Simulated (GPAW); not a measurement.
# A GW chain in GPAW: MgSe (honeycomb monolayer), part 2 of 2

How does a plane-wave GW calculation on MgSe (honeycomb monolayer) run from the first input to the gap?

GPAW 26.7.0; PBE and many-body steps on it, plane waves. Known limits of the many-body steps: not at the basis limit; no spin-orbit coupling.

So far. Step 4 (Bands along the symmetry lines): The gap is 2.714 eV, as in the run before at this level. Step 5 (Empty states on the mesh, 6×6×1 mesh, 308 bands): On this mesh the gap is 2.714 eV.

## 6. Screening and self-energy, 6×6×1 mesh, 138 bands, screening to 48 eV

G0W0 replaces the xc potential by the self-energy, built once from these orbitals. Only a window of levels is corrected, while the sums run over the empty bands that the input names.

This step: G0W0 on PBE, plane waves, PAW.

run.py

```python
import json
import numpy as np
from gpaw.mpi import world
from gpaw.response.g0w0 import G0W0

gw = G0W0('full.gpw',
    filename='gw',
    kpts=[0, 4],
    bands=(6, 10),
    ecut=48,
    nbands=138,
    truncation='2D',
    integrate_gamma='sphere',
    q0_correction=True,
    frequencies={'type': 'nonlinear', 'domega0': 0.15, 'omega2': 15.0},
    eta=0.1,
    nblocksmax=True)
gw.calculate()
res = {mode: {k: v for k, v in r.items() if k != 'sigma_eskwn'}
       for mode, r in gw.all_results.items()}

if world.rank == 0:
    with open('result.json', 'w') as f:
        json.dump(res, f, default=lambda x: x.tolist())
```

Launch:

```
$ mpirun -n 4 gpaw python run.py
```

Numbers of over 12 decimals in the logs are rounded to 6 here.

The log of the run:

```text
Using integrator: PointIntegrator
NonLinearFrequencyDescriptor(from 0.000 to 124.434 eV, 188 points)
Nonperiodic BCs:  [False False  True]
Using integrator: PointIntegrator
NonLinearFrequencyDescriptor(from 0.000 to 124.434 eV, 188 points)
Nonperiodic BCs:  [False False  True]
Applying analytical 2D correction to W:
    Evaluating Gamma point contribution to W on a 17x17x1 grid
  ___  _ _ _
 |   || | | |
 | | || | | |
 |__ ||_____|
 |___|

BZ k-points: Symmetries present (total): 6

  [... matrices ...]
36 k-points: 6 x 6 x 1 Monkhorst-Pack grid + [1/12,1/12,0.000000]
7 k-points in the irreducible part of the Brillouin zone
       k-points in crystal coordinates                weights
   0:     0.00000000    0.00000000    0.00000000          1/36
   1:     0.16666667    0.00000000    0.00000000          6/36
   2:     0.33333333   -0.16666667    0.00000000          6/36
   3:     0.33333333    0.00000000    0.00000000          6/36
   4:     0.33333333    0.33333333    0.00000000          2/36
   5:     0.50000000    0.33333333    0.00000000         12/36
   6:     0.50000000    0.50000000    0.00000000          3/36

Distributing spins, k-points and bands (1 x 2 x 4) over 1 process
Number of blocks: 4

Quasi particle states:
k-points (IBZ indices): [0, 4]
Band range: (6, 10)
  [... matrices ...]
Computational parameters:
Plane wave cut-off: 48 eV
Number of bands: 138
Coulomb cutoff: 2D
Broadening: 0.1 eV

fxc modes: GW
Kernel: RPA
Using full-frequency real axis integration
Summing all q:

Calculating screened Coulomb potential
2D Coulomb truncation
NonLinearFrequencyDescriptor(from 0.000 to 124.434 eV, 188 points)
Removing empty qpoint cache files...

Calculating chi0 body with:
    Ground state adapter containing:
    Number of spins: 1
    Number of kpoints: 36
    Number of irreducible kpoints: 7
    Number of completely occupied states: 8
    Number of partially occupied states: 8
    Occupied states memory: 3.9375 M / cpu

    Linear response parametrization:
    q_c: [1.3877787807814457e-17, 1.3877787807814457e-17, 0.0]
    Number of frequency points: 188
    Planewave cutoff: 48.0
    Number of bands: 138
    Number of planewaves: 151
    Broadening (eta): 0.1
    comm.size: 4
    kncomm.size: 1
    blockcomm.size: 4

    Memory estimate of potentially large arrays:
        chi0_wGG: 16.352036 M / cpu
Integrating chi0 body.

Symmetries of q_c:
    Direct symmetries (Uq -> q): 6
    Indirect symmetries (TUq -> q): 6
In total 12 allowed symmetries.

  [... matrices ...]
7 groups of equivalent kpoints. 80.555556% reduction.

Integral kind: spectral function
Integrating chi0 head and wings.

Symmetries of q_c:
    Direct symmetries (Uq -> q): 6
    Indirect symmetries (TUq -> q): 6
In total 12 allowed symmetries.

  [... matrices ...]
7 groups of equivalent kpoints. 80.555556% reduction.

Integral kind: spectral function wings

Calculating chi0 body with:
    Ground state adapter containing:
    Number of spins: 1
    Number of kpoints: 36
    Number of irreducible kpoints: 7
    Number of completely occupied states: 8
    Number of partially occupied states: 8
[... the further q-points ...]

Results:
f:      Occupation numbers
eps:     KS-eigenvalues [eV]
vxc:     KS vxc [eV]
exx:     Exact exchange [eV]
sigma:   Self-energies [eV]
dsigma:  Self-energy derivatives
Z:       Renormalization factors
qp:      QP-energies [eV]

k-point 0 (0): (0.000, 0.000, 0.000)                GW
band       f     eps     vxc     exx   sigma  dsigma       Z      qp
                                                                   GW
   6   1.000  -3.940 -14.409 -17.335   1.321  -0.257   0.796  -5.217
   7   1.000  -3.940 -14.409 -17.335   1.321  -0.257   0.796  -5.217
   8   0.000  -0.713  -8.475  -5.091  -2.117  -0.195   0.837   0.347
   9   0.000   1.743  -3.007  -1.298  -1.168  -0.115   0.897   2.228

k-point 1 (4): (0.333, 0.333, 0.000)                GW
band       f     eps     vxc     exx   sigma  dsigma       Z      qp
                                                                   GW
   6   1.000  -5.393 -12.520 -16.086   1.550  -0.310   0.763  -6.932
   7   1.000  -3.427 -13.064 -16.278   1.353  -0.281   0.781  -4.880
   8   0.000   1.538  -6.473  -2.939  -2.369  -0.226   0.816   2.488
   9   0.000   2.888  -9.428  -5.302  -2.557  -0.268   0.789   4.125
```

The job ended after 55 s (4 MPI ranks of Arm Neoverse V1, shared host; peak memory 1.6 GiB).

This step gave:

- G0W0 gap on the points computed: 5.227 eV
- least direct G0W0 gap on the computed points: 5.564 eV
- Z at the valence top: 0.7805
- Z at the conduction bottom: 0.8366
- starting gap on the mesh: 2.714 eV
- k of the valence top: 0.3333, 0.3333, 0
- k of the conduction bottom: 0, 0, 0

The gap on the mesh goes from 2.71 eV to 5.23 eV, a correction of +2.51 eV.

Limits: finite bands, cutoff and mesh; no spin-orbit coupling. v1 is the top filled band, c1 the lowest empty one. Levels before and after the correction, in eV, zero at the valence-band top of each column:

|  | conduction bottom | valence top |
| --- | --- | --- |
| Kohn-Sham | 2.71 | 0.00 |
| G0W0 | 5.23 | 0.00 |

|  | level | energy (eV) |
| --- | --- | --- |
| Kohn-Sham | Γ v2-v1 | -0.514 |
| Kohn-Sham | Γ c1 | 2.714 |
| Kohn-Sham | Γ c2 | 5.170 |
| Kohn-Sham | (0.333 0.333 0) v2 | -1.966 |
| Kohn-Sham | (0.333 0.333 0) v1 | 0.000 |
| Kohn-Sham | (0.333 0.333 0) c1 | 4.964 |
| Kohn-Sham | (0.333 0.333 0) c2 | 6.315 |
| G0W0 | Γ v2-v1 | -0.337 |
| G0W0 | Γ c1 | 5.227 |
| G0W0 | Γ c2 | 7.108 |
| G0W0 | (0.333 0.333 0) v2 | -2.052 |
| G0W0 | (0.333 0.333 0) v1 | 0.000 |
| G0W0 | (0.333 0.333 0) c1 | 7.368 |
| G0W0 | (0.333 0.333 0) c2 | 9.005 |

## 7. Where the time went

Times are wall times on 4 MPI ranks of Arm Neoverse V1, shared host, good to a factor of about two.

| step | time | share | memory (GiB) |
| --- | --- | --- | --- |
| relaxation | 71 s | 27 % | 0.97 |
| ground state | 8.2 s | 3 % | 0.75 |
| bands along the symmetry lines | 11 s | 4 % | 0.79 |
| empty states on the mesh | 1.9 min | 44 % | 5.3 |
| screening and self-energy | 55 s | 21 % | 1.6 |

## 8. What came out

```json
{"PBE gap": "2.71 eV, indirect", "G0W0 gap on the mesh": "5.23 eV", "GW settings": "6×6×1 mesh, 138 bands, screening to 48 eV, full frequency, Hilbert transform", "known limits": "not at the basis limit; no spin-orbit coupling"}
```

**Reading.** G0W0 moves the gap on the mesh from 2.71 eV to 5.23 eV (+2.51 eV), with Z of 0.78 and 0.84 at the edges. Only 2 of the mesh's irreducible points were corrected, so a valley elsewhere could overtake. The dearest step here is «empty states on the mesh». Bands and cutoff are finite, so the gap is not at the basis limit. The miss can reach some tenths of an eV and take either sign; the mesh is an error of its own. These stock PAW sets were not made for GW; the filled d or f shell of Se lies in the frozen core, which bears on start and correction. In the G0W0 run levels were corrected at 2 k points alone, so a gap called «on the mesh» is the least over those, and an edge elsewhere would be missed. The many-body steps are scalar-relativistic: spin-orbit coupling is not in them.

[Paths, hosts, dates, memory and timing lines, banners, echoed tables and standing remarks are left out of the program output.]

[Logs are printed without paths, hosts, clocks, repeated set-up lines and the standing remarks that a program may print on its own settings, such as how far it seeks lower states.]

[Runs of the session that timed out or met a known fault of the program may be left out.]

[Hosts, paths, dates, database ids (printed as entryN), source tags and the programs' standing remarks are cut or masked in the printed files.]
